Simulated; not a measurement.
# TiC/AlN/NbN: predicting the conductance of a thicker barrier

How it was computed: unnamed code, plane waves with PAW datasets, PBE. Interfaces are relaxed in a short slab (with D3(BJ) where the barrier is layered), set between ideal electrode layers that go on as semi-infinite leads, and the zero-bias conductance G at 300 K comes from T(E) on a typed mesh. The error is the largest of the program's estimates from energy step, mesh, the leads' potential steps and neutrality; its separate bound for narrow resonances between the energies solved isn't counted and can be far larger. The lower electrode is TiC (rock salt 001), the upper NbN (rock salt 001) and the barrier AlN (zinc blende 001), on a net of side 3.087 Å; d is the distance between the electrodes' last planes.

The runs shown:

```tsv
planes in the barrier	d (Å)	G (S/m²)	error (%)	lead step (meV)
4	7.96	1.14e13	27	10
6	10.18	1.83e12	27	10
```

Q: A further run has 8 planes, d = 12.40 Å. Fit G ∝ exp(−βd) to the rows shown and predict its conductance.

Working: Through two points, β = ln(1.14e13 / 1.83e12) / (10.18 − 7.96) = 1.83 / 2.22 = 0.825 Å⁻¹. From the last point shown, G = 1.83e12 × exp(−0.825 × 2.22) = 2.93e11 S/m².

Check: The run gave 6.42e11 S/m², with an error estimate of 39 % and a lead step of 10 meV. The prediction is 0.456 times that, too low by a factor of 2.2. Step by step the slopes are 0.83 and 0.47 Å⁻¹, falling with thickness. How much of this is a real bend and how much error of the rows wasn't traced.

**Limits.** The interfaces are ideal, one cell wide, strained to a common net and relaxed from one registry with their symmetry kept. PBE's gaps are too small, so true decay constants are likely larger where the Fermi level lies deep in a gap. No spin-orbit coupling, phonons, disorder or image charges enter. The rows shown are chosen by tests on error estimates (under 100 to 120 %), lead steps (under 150 meV, though the program warns over 25), intact interfaces and, for fits, a steady trend in the rows shown; the data set holds 414 series of this kind, and not all pass.

Measured cost of this study's runs, whether or not they are used above (PBE, cutoff 420 eV), all on 4 threads of Arm Neoverse V2, shared host:

| run | formula | atoms | k-mesh | wall time |
| --- | --- | --- | --- | --- |
| cell relaxation | TiC | 4 | 12×12×7 | 5.2 s |
| cell relaxation | NbN | 4 | 12×12×7 | 5 s |
| relaxation of atoms | TiNbAlCN2 | 24 | 8×8×1 | 3.3 min |
| SCF and transmission | Ti6Nb6AlC6N7 | 52 | 10×10×1 | 13 min |
| SCF and transmission | Ti4Nb4AlC4N5 | 54 | 10×10×1 | 14 min |
| SCF and transmission | Ti3Nb3AlC3N4 | 56 | 10×10×1 | 14 min |

[Logs are printed without paths, hosts, clocks, repeated set-up lines and the standing remarks that a program may print on its own settings, such as how far it seeks lower states.]
